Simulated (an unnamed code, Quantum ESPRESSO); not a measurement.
# 2H-WS2 on 2H-MoS2, AA' stacking: the dipole at a withheld member of a series

**Set-up.** Quantum ESPRESSO 7.5, PBE, GBRV ultrasoft. Cell and atoms are relaxed without a field with a D3(BJ) correction and then held. Sawtooth field with dipole correction, 17 Å of vacuum in the starting cell, Fermi-Dirac smearing of 0.002 Ry; bands along a path at each field. The series steps the field along the normal.

```
field along the normal  dipole (e Å)
                 0 V/Å        0.0019
              0.05 V/Å        0.0265
               0.1 V/Å        0.0510
               0.2 V/Å        0.1002
               0.4 V/Å        0.1986
```

**Question.** What is the dipole at 0.3 V/Å?

By hand: The rows at 0.2 V/Å and 0.4 V/Å give a slope of (0.1986 − (0.1002))/(0.4 − (0.2)) = 0.492, so a straight line gives 0.1494 e Å. A parabola through these and the row at 0.1 V/Å gives 0.1494 e Å.

What the calculation gave: 0.1495 e Å. The line misses by −0.0001 and the parabola by −0.0001 e Å. Both misses are under 5 % of the step from the nearer row.

Caveats: Ions are held; semilocal gaps are too small; in strong fields empty levels can belong to the vacuum; one stacking. The layers share one strained lattice. Members without a usable value, or on the other side of zero field or charge, are not listed.

Measured cost of this study's runs, whether or not they are used above (PBE, MoWS4, 6 atoms), all on 4 MPI ranks of Arm Neoverse V1, shared host:

| program | run | k-mesh | cutoff | runs | wall time |
| --- | --- | --- | --- | --- | --- |
| Quantum ESPRESSO's pw.x | SCF | 12×12×1 | 40 Ry | 11 | 1.9 to 3.9 min each |
| Quantum ESPRESSO's pp.x | post-processing | – | – | 11 | 1.3 s each |
| Quantum ESPRESSO's pw.x | bands at fixed density | – | 40 Ry | 11 | 42 to 45 s each |

Each time is that of one step. Some steps read the files of earlier runs, which need not all be listed here.

[Logs are printed without paths, hosts, clocks, repeated set-up lines and the standing remarks that a program may print on its own settings, such as how far it seeks lower states.]
